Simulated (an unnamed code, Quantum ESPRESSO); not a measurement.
# Ba (Im-3m): electron–phonon coupling with Quantum ESPRESSO, part 3 of 4

Each step names its level of theory.

So far, highest frequency, solved or plainly interpolated (cm⁻¹): step 4 (phonons and couplings with ph.x: Fermi–Dirac smearing of …) 74.1. The relaxed cell has a = 5.013 Å (conventional setting).

## 5. Matrix elements on the k mesh: PseudoDojo files, cutoff 598.65 eV, Fermi–Dirac smearing of 0.1 eV

The exported deformation potentials allow the same Gaussian double-delta sums that other programs print.

This step: DFT PBE, scalar-relativistic, plane waves, PseudoDojo norm-conserving pseudopotentials (unnamed code).

File input.yaml:

```yaml
crystal:
  lattice:
    - [-2.5065, 2.5065, 2.5065]
    - [2.5065, -2.5065, 2.5065]
    - [2.5065, 2.5065, -2.5065]
  atoms:
    - { symbol: Ba, position: [0.0, 0.0, 0.0] }
kpoints:
  mp_grid: { grid: [6, 6, 6] }
hamiltonian:
  xc: pbe
  pseudopotentials: { kind: nc, accuracy: standard }
scf:
  occupations: { method: fermi_dirac, width: 0.1 }
  n_extra_bands: 10
output:
  eigenvalues: true
basis:
  ecutwfc: 598.65
phonons:
  method: dfpt
  qmesh: [2, 2, 2]
  temperatures: { t_max: 1000, t_step: 50 }
  qpath:
    path:
      - [[0.0, 0.0, 0.0], [0.5, -0.5, 0.5], [0.0, 0.0, 0.5], [0.0, 0.0, 0.0], [0.25, 0.25, 0.25], [0.5, -0.5, 0.5]]
      - [[0.25, 0.25, 0.25], [0.0, 0.0, 0.5]]
    npoints: 10
  electron_phonon_deformation_potentials: { window_half_width: 2.5 }
```

Run with:

```bash
$ dft run input.yaml --threads 4 --pin off --max-ram 8192MiB --backend cpu --events-out ev --progress --plain --runs-dir out
```

Numbers of over 12 decimals in the logs are rounded to 6 here.

What it wrote:

```text
Warning: basis.ecutwfc = 598.65 eV is below the records' recommended 770 eV, and the density's cutoff is lower with it unless basis.ecutrho_ratio is high enough to keep the records' density cutoff: compare with a run at a higher cutoff
[...]
Crystal: 1 atoms, lattice volume = 62.989 Å³
Basis set: ecut = 598.65 eV, 2123 PW (Γ), exchange–correlation on 72×72×72 points (8 copies of the dense FFT grid, shifted against one another)
Bands: 15, of which v1, the nominal top of the filled ones, is band 5 counted from 1 (4 counted from 0)
Symmetry: 48 space group operations
k-points: 16 of 216
[...]
SCF iter   1: F=—  HF=-761.888698 eV  |F-HF|=—  |Δ(HF+E_count)|=         —  Δρ=5.24e-3  dr2=1.24e-2  ethr=3.10e-3  ⟨swp⟩=10.6  Hψ=2694  notcnv=0  defer=6
[...]
SCF iter   9: F=-761.894818 eV  HF=-761.894818 eV  |F-HF|=4.55e-13  |Δ(HF+E_count)|=  9.17e-11  Δρ=2.62e-8  dr2=2.68e-13  ethr=1.00e-12  ⟨swp⟩=13.1  Hψ=1341  notcnv=0
SCF 1 converged in 9 iterations: F = -761.894818 eV  dr2 = 2.68e-13
NSCF: frozen V_eff on 16 k-points
[...]
DFPT response loops at q = (0, 0, 0) (fractional): preconditioner auto → Kerker (q_TF=auto, 2.008 Å⁻¹) (partly filled bands, converged f_vac=0.000); β = 1.00, the filter's whole step (`scf.mixing.beta` (0.50) is not read by the response loops under this deck's `scf.mixing.preconditioner`; to damp them name `kerker` or `kerker_dos`, under which they read `scf.mixing.beta`, and type it under 1.00, their step now; both keys bind the ground state too); Anderson in place of MSR1; while a model of the screening serves, it and β = 1 on shorter waves in the place of filter and β
[...]
SCF converged after 9 iterations
Free energy (F): -761.894818 eV
[...]
Internal energy: -761.844197 eV  (E = F + TS)
E sigma→0 (E₀):  -761.869507 eV
Entropy (-TS):   -0.050622 eV (-50.622 meV/atom)
Fermi energy:    5.903019 eV
[...]
--- Band table (eV; the first three rows and the last of 16) ---
  k-point 0: bands = [... 1 lower, -7.9520, -7.9520, -7.9520, 3.1351, 7.7196, 7.7196, 7.7196, 9.1188, ... 6 higher]
  k-point 1: bands = [... 1 lower, -8.0734, -7.9897, -7.9528, 3.6288, 7.3408, 7.3817, 8.2144, 8.7498, ... 6 higher]
  k-point 2: bands = [... 1 lower, -8.3025, -8.0635, -7.9544, 4.6443, 6.7956, 6.8255, 9.0435, 9.2458, ... 6 higher]
  k-point 15: bands = [... 1 lower, -8.2705, -8.2705, -8.2705, 5.3401, 5.3401, 9.9394, 9.9394, 9.9394, ... 6 higher]
--- Phonons (Γ-DFPT): 1 representative perturbation + reference (Σ response iterations 2) ---
  ASR residual: 1.135e-4 → 0.000e0 eV/Å²; symmetrization residual: 2.711e-20 eV/Å²
  ASR residual per site (eV/Å²): 1.13e-4
  Γ frequencies (cm⁻¹): 0.00 0.00 0.00
--- Phonons (arbitrary-q DFPT): 3 irreducible q on the 2×2×2 mesh ---
  q = [0.0000, 0.0000, 0.0000] (star 1, of the zone-centre solve; hermiticity 3.48e-27, symmetrization 9.56e-16): -0.00 -0.00 -0.00
  q = [0.0000, 0.0000, -0.5000] (star 6, 2 solved perturbations in 68 linear systems a pass and spin channel, the states on 68 of 216 k-point pairs; hermiticity 1.28e-13, symmetrization 2.56e-13): 21.00 49.76 73.75
  q = [-0.5000, -0.5000, -0.5000] (star 1, 1 solved perturbation in 28 linear systems a pass and spin channel, the states on 16 of 216 k-point pairs; hermiticity 7.31e-15, symmetrization 2.87e-13): 72.83 72.83 72.83
  sum rule: each row above includes the acoustic sum rule's correction from the zone centre's row sums; it moved no ω² by more than (0.47 cm⁻¹)²
  mesh force constants: q→R imaginary residual 0.00e0; ASR residual 1.135e-4 → 0.000e0 eV/Å²; symmetrization residual 1.110e-15 eV/Å²
  interpolated dispersion: 62 rows × 3 modes
  density of states and harmonic sums: on the 18×18×18 q-mesh, interpolated from the force constants of a 2×2×2 supercell (no non-analytic term)
  largest difference from the sums on the solved wave vectors: F 8.49e-2 eV, S 1.17e-4 and C_V 3.23e-5 eV/K
  zero-point energy: 0.009261 eV/cell   skipped modes (ω ≤ 0): 3   left out of the sums: 1.71e-4 of the cell's modes: C_V's classical limit lies that fraction below 3 k_B per atom; for a crystal, a wire or a layer, F and S can be off by more, and a phonons.interpolated_qmesh denser along its periods is the remedy for the sampling
Electron–phonon deformation potentials of 2 wavevectors written to <dir>
```

Elapsed: 6.5 s, on 4 threads of Intel Xeon 6975P-C (Granite Rapids), shared host; peak memory 0.83 GiB.

Numbers from this step:

```
zero point energy                                                              : 0.009261 eV/cell
share of imaginary modes in the plain interpolation between solved wavevectors : 0
highest frequency, solved or plainly interpolated                              : 73.75 cm⁻¹
Debye temperature (second moment)                                              : 97 K
```

Allen's double-delta sum on the run's k mesh, delta = exp(-(x/sigma)^2)/(sigma sqrt(pi)); at the zone centre the sum is no linewidth. Double-delta sums:

```tsv
q1	q2	q3	star	mode	omega (meV)	lambda_q, sigma 0.05 eV	lambda_q, sigma 0.1 eV	lambda_q, sigma 0.2 eV	lambda_q, sigma 0.3 eV	lambda_q, sigma 0.4 eV	half width at sigma 0.2 (meV)	<D²> at sigma 0.2 ((eV/Å)²)	nesting at sigma 0.2 (1/eV²)
0	0	-0.5	6	1	2.604	2.40e-4	0.4453	1.157	0.9886	0.8655	0.02002	0.1968	1.064
0	0	-0.5	6	2	6.169	0.002579	0.116	0.1302	0.09883	0.08991	0.01266	0.1244	1.064
0	0	-0.5	6	3	9.144	5.36e-5	0.01163	0.01871	0.02161	0.03384	0.003995	0.03926	1.064
-0.5	-0.5	-0.5	1	1	9.029	1.89e-21	3.19e-10	9.02e-4	0.009231	0.01717	1.88e-4	0.004652	0.4222
-0.5	-0.5	-0.5	1	2	9.029	1.89e-21	3.19e-10	9.02e-4	0.009231	0.01717	1.88e-4	0.004652	0.4222
-0.5	-0.5	-0.5	1	3	9.029	1.89e-21	3.19e-10	9.02e-4	0.009231	0.01717	1.88e-4	0.004652	0.4222
```

Mean over the q mesh without its centre; few wavevectors enter, so none of the widths can be taken as converged. Table of coupling constant λ, lambda by Gaussian width:

```tsv
Gaussian width (eV)	coupling constant λ, lambda
0.050	0.00246
0.100	0.491
0.200	1.12
0.300	0.955
0.400	0.855
```

Among the solved wavevectors the lowest mode, translations apart, is 21 cm⁻¹, so these are real on this k mesh.

## 6. Ground state with pw.x

ph.x needs a tightly converged ground state on the same k mesh; the cell is that of the step before.

This step: DFT PBE, scalar-relativistic, plane waves, PseudoDojo norm-conserving pseudopotentials (Quantum ESPRESSO 7.5).

File pw.in:

```
 &control
    calculation='scf',
    prefix='x',
    outdir='./tmp',
    pseudo_dir='./pseudo',
    tprnfor=.true.,
    tstress=.true.,
 /
 &system
    ibrav=0,
    nat=1,
    ntyp=1,
    ecutwfc=44.0,
    ecutrho=176.0,
    occupations='smearing',
    smearing='fd',
    degauss=0.00734986,
    nbnd=12,
 /
 &electrons
    conv_thr=1.0d-11,
    mixing_beta=0.5,
 /
ATOMIC_SPECIES
 Ba    137.3270  Ba.upf
CELL_PARAMETERS angstrom
    -2.506500000    2.506500000    2.506500000
     2.506500000   -2.506500000    2.506500000
     2.506500000    2.506500000   -2.506500000
ATOMIC_POSITIONS crystal
 Ba     0.000000000   0.000000000   0.000000000
K_POINTS automatic
 6 6 6 0 0 0
```

Run with:

```bash
$ OMP_NUM_THREADS=1 mpirun -n 4 pw.x -nk 4 -in pw.in > pw.x.log
```

What it wrote:

```text
[banner, memory and clock lines left out]
Program PWSCF v.7.5

     Message from routine setup:
     using ibrav=0 with symmetry is DISCOURAGED, use correct ibrav instead

     G-vector sticks info

     bravais-lattice index     =            0
     lattice parameter (alat)  =       8.2040  a.u.
     unit-cell volume          =     425.0693 (a.u.)^3
     number of atoms/cell      =            1
     number of atomic types    =            1
     number of electrons       =        10.00
     number of Kohn-Sham states=           12
     kinetic-energy cutoff     =      44.0000  Ry
     charge density cutoff     =     176.0000  Ry
     scf convergence threshold =      1.0E-11
     mixing beta               =       0.5000
     number of iterations used =            8  plain     mixing
     Exchange-correlation= PBE
                           (   1   4   3   4   0   0   0)

     celldm(1)=   8.204029  celldm(2)=   0.000000  celldm(3)=   0.000000
     celldm(4)=   0.000000  celldm(5)=   0.000000  celldm(6)=   0.000000

     crystal axes: (cart. coord. in units of alat)
               a(1) = (  -0.577350   0.577350   0.577350 )
               a(2) = (   0.577350  -0.577350   0.577350 )
               a(3) = (   0.577350   0.577350  -0.577350 )

     reciprocal axes: (cart. coord. in units 2 pi/alat)
               b(1) = ( -0.000000  0.866025  0.866025 )
               b(2) = (  0.866025 -0.000000  0.866025 )
               b(3) = (  0.866025  0.866025  0.000000 )

     PseudoPot. # 1 for Ba read from file:
     ./pseudo/Ba.upf
     Pseudo is Norm-conserving + core correction, Zval = 10.0
     Using radial grid of 1958 points,  6 beta functions with:
                l(1) =   0
                l(2) =   0
                l(3) =   1
                l(4) =   1
                l(5) =   2
                l(6) =   2

     atomic species   valence    mass     pseudopotential
     Ba               10.00   137.32700     Ba( 1.00)

     48 Sym. Ops., with inversion, found

   Cartesian axes

     site n.     atom                  positions (alat units)
         1        Ba     tau(   1) = (   0.0000000   0.0000000   0.0000000  )

     number of k points=    16  Fermi-Dirac smearing, width (Ry)=  0.0073
                       cart. coord. in units 2pi/alat
        k(    1) = (   0.0000000   0.0000000   0.0000000), wk =   0.0092593
        k(    2) = (   0.1443376   0.1443376   0.0000000), wk =   0.1111111
        k(    3) = (   0.2886751   0.2886751   0.0000000), wk =   0.1111111
        k(    4) = (  -0.4330127  -0.4330127   0.0000000), wk =   0.0555556
        k(    5) = (   0.2886751   0.1443376   0.1443376), wk =   0.2222222
        k(    6) = (   0.4330127   0.2886751   0.1443376), wk =   0.4444444
        k(    7) = (   0.5773503   0.2886751   0.2886751), wk =   0.0740741
        k(    8) = (   0.2886751   0.2886751   0.2886751), wk =   0.0740741
        k(    9) = (   0.4330127   0.4330127   0.2886751), wk =   0.1111111
        k(   10) = (   0.0000000   0.0000000   0.2886751), wk =   0.0555556
        k(   11) = (  -0.0000000  -0.1443376   0.4330127), wk =   0.2222222
        k(   12) = (  -0.8660254  -0.2886751  -0.2886751), wk =   0.1111111
        k(   13) = (  -0.7216878  -0.1443376  -0.2886751), wk =   0.2222222
        k(   14) = (  -0.0000000  -0.0000000   0.5773503), wk =   0.0555556
        k(   15) = (  -0.8660254  -0.1443376  -0.1443376), wk =   0.1111111
        k(   16) = (  -0.8660254  -0.8660254  -0.8660254), wk =   0.0092593

     Dense  grid:    16757 G-vectors     FFT dimensions: (  36,  36,  36)

     Initial potential from superposition of free atoms

     starting charge       9.9834, renormalised to      10.0000
     Starting wfcs are    5 randomized atomic wfcs +    7 random wfcs

     Self-consistent Calculation

     iteration #  1     ecut=    44.00 Ry     beta= 0.50
     Davidson diagonalization with overlap
     ethr =  1.00E-02,  avg # of iterations =  7.7

     Threshold (ethr) on eigenvalues was too large:
     Diagonalizing with lowered threshold

     Davidson diagonalization with overlap
     ethr =  8.64E-06,  avg # of iterations =  7.3

     total energy              =     -56.18132782 Ry
     estimated scf accuracy    <       0.00094241 Ry

     iteration #  2     ecut=    44.00 Ry     beta= 0.50
     Davidson diagonalization with overlap
     ethr =  9.42E-06,  avg # of iterations =  1.0

     total energy              =     -56.18147838 Ry
     estimated scf accuracy    <       0.00023578 Ry

     iteration #  3     ecut=    44.00 Ry     beta= 0.50
     Davidson diagonalization with overlap
     ethr =  2.36E-06,  avg # of iterations =  1.9

     total energy              =     -56.18150040 Ry
     estimated scf accuracy    <       0.00000656 Ry

     iteration #  4     ecut=    44.00 Ry     beta= 0.50
     Davidson diagonalization with overlap
     ethr =  6.56E-08,  avg # of iterations =  2.0

     total energy              =     -56.18150153 Ry
     estimated scf accuracy    <       0.00000015 Ry

     iteration #  5     ecut=    44.00 Ry     beta= 0.50
     Davidson diagonalization with overlap
     ethr =  1.45E-09,  avg # of iterations =  2.2

     total energy              =     -56.18150156 Ry
     estimated scf accuracy    <       0.00000003 Ry

     iteration #  6     ecut=    44.00 Ry     beta= 0.50
     Davidson diagonalization with overlap
     ethr =  3.37E-10,  avg # of iterations =  2.0

     total energy              =     -56.18150157 Ry
     estimated scf accuracy    <          2.8E-10 Ry

     iteration #  7     ecut=    44.00 Ry     beta= 0.50
     Davidson diagonalization with overlap
     ethr =  2.81E-12,  avg # of iterations =  2.6

     total energy              =     -56.18150157 Ry
     estimated scf accuracy    <          1.3E-11 Ry

     iteration #  8     ecut=    44.00 Ry     beta= 0.50
     Davidson diagonalization with overlap
     ethr =  1.25E-13,  avg # of iterations =  2.4

     End of self-consistent calculation

          k = 0.0000 0.0000 0.0000 (  2123 PWs)   bands (ev):

   -23.0161  -7.9551  -7.9551  -7.9551   3.1338   7.7186   7.7186   7.7186
     9.1180   9.1180  12.5631  12.5631

          k = 0.1443 0.1443 0.0000 (  2092 PWs)   bands (ev):

   -23.0054  -8.0765  -7.9928  -7.9559   3.6275   7.3493   7.4036   8.2354
     8.7771   9.1024  13.0252  13.5234

          k = 0.2887 0.2887 0.0000 (  2080 PWs)   bands (ev):

   -22.9838  -8.3054  -8.0665  -7.9575   4.6435   6.7997   6.8437   9.0527
     9.3187   9.6732  12.2992  13.1459

          k =-0.4330-0.4330 0.0000 (  2098 PWs)   bands (ev):

   -22.9730  -8.4139  -8.1026  -7.9583   4.9933   6.5787   7.1226   9.0884
     9.6692  11.1107  11.3704  12.3387

          k = 0.2887 0.1443 0.1443 (  2098 PWs)   bands (ev):

   -22.9892  -8.2319  -8.0420  -7.9830   4.4483   6.8010   6.9784   8.6303
     9.2719   9.4955  13.0141  13.6792

          k = 0.4330 0.2887 0.1443 (  2096 PWs)   bands (ev):

   -22.9730  -8.3571  -8.1306  -7.9934   5.2923   6.5291   6.7708   8.9340
     9.6195  10.8661  11.9203  12.5778

          k = 0.5774 0.2887 0.2887 (  2112 PWs)   bands (ev):

   -22.9676  -8.2731  -8.2731  -8.0135   5.9868   6.4086   6.4086   9.3965
     9.3965  10.5262  12.4470  12.4470

          k = 0.2887 0.2887 0.2887 (  2100 PWs)   bands (ev):

   -22.9770  -8.3185  -8.0618  -8.0618   5.4443   6.4490   6.4490   9.4778
     9.4778  10.8391  12.0135  13.1532

          k = 0.4330 0.4330 0.2887 (  2102 PWs)   bands (ev):

   -22.9708  -8.2998  -8.1651  -8.0717   5.9390   6.3672   6.6392   9.5346
     9.7435  10.2988  11.9848  12.5592

          k = 0.0000 0.0000 0.2887 (  2070 PWs)   bands (ev):

   -22.9954  -8.1024  -8.0321  -8.0321   4.0849   7.5511   7.5753   7.5753
     8.2214   9.6861  13.3394  14.3727

          k =-0.0000-0.1443 0.4330 (  2096 PWs)   bands (ev):

   -22.9752  -8.2837  -8.1088  -8.0443   5.0486   6.5485   7.2698   8.0847
     9.4963   9.5989  12.4897  14.3594

          k =-0.8660-0.2887-0.2887 (  2112 PWs)   bands (ev):

   -22.9650  -8.3795  -8.1464  -8.0405   5.4111   6.5098   7.0847   7.9995
    10.0851  10.9750  12.1158  13.1479

          k =-0.7217-0.1443-0.2887 (  2091 PWs)   bands (ev):

   -22.9610  -8.3225  -8.2190  -8.0709   5.8073   6.0568   6.9929   8.6331
     9.3154  11.0915  11.8357  13.4288

          k =-0.0000-0.0000 0.5774 (  2082 PWs)   bands (ev):

   -22.9577  -8.2585  -8.1915  -8.1915   5.5801   5.9192   8.2654   8.2654
     9.0426   9.5602  13.7236  13.7860

          k =-0.8660-0.1443-0.1443 (  2068 PWs)   bands (ev):

   -22.9490  -8.3093  -8.2318  -8.1979   5.5873   5.6728   8.2855   8.4820
    10.2596  10.7298  11.6591  12.0965

          k =-0.8660-0.8660-0.8660 (  2046 PWs)   bands (ev):

   -22.9410  -8.2735  -8.2735  -8.2735   5.3398   5.3398  10.1888  10.1888
    10.1888  10.6179  10.6179  10.6179

     the Fermi energy is     5.9086 ev

!    total energy              =     -56.18150157 Ry
     estimated scf accuracy    <          1.1E-13 Ry
     smearing contrib. (-TS)   =      -0.00368475 Ry
     internal energy E=F+TS    =     -56.17781682 Ry

     The total energy is F=E-TS. E is the sum of the following terms:
     one-electron contribution =     -13.10303463 Ry
     hartree contribution      =       8.58667116 Ry
     xc contribution           =     -13.24534704 Ry
     ewald contribution        =     -38.41610630 Ry

     convergence has been achieved in   8 iterations

     Forces acting on atoms (cartesian axes, Ry/au):

     atom    1 type  1   force =     0.00000000    0.00000000    0.00000000

     Total force =     0.000000     Total SCF correction =     0.000000

     Computing stress (Cartesian axis) and pressure

          total   stress  (Ry/bohr**3)                   (kbar)     P=        1.27
   0.00000864  -0.00000000  -0.00000000            1.27       -0.00       -0.00
  -0.00000000   0.00000864  -0.00000000           -0.00        1.27       -0.00
  -0.00000000  -0.00000000   0.00000864           -0.00       -0.00        1.27

     XML data file, charge density, pseudopotentials, collected wavefunctions
```

Hardware: 4 MPI ranks.

Numbers from this step:

| Quantity | Value |
| --- | --- |
| pressure | 0.127 GPa |

With these potentials, mesh and smearing the cell is at 0.13 GPa.

(Continued in part 4 of 4.)

[Logs are printed without paths, hosts, clocks, repeated set-up lines and the standing remarks that a program may print on its own settings, such as how far it seeks lower states.]

[Hosts, paths, dates, database ids (printed as entryN), source tags and the programs' standing remarks are cut or masked in the printed files.]
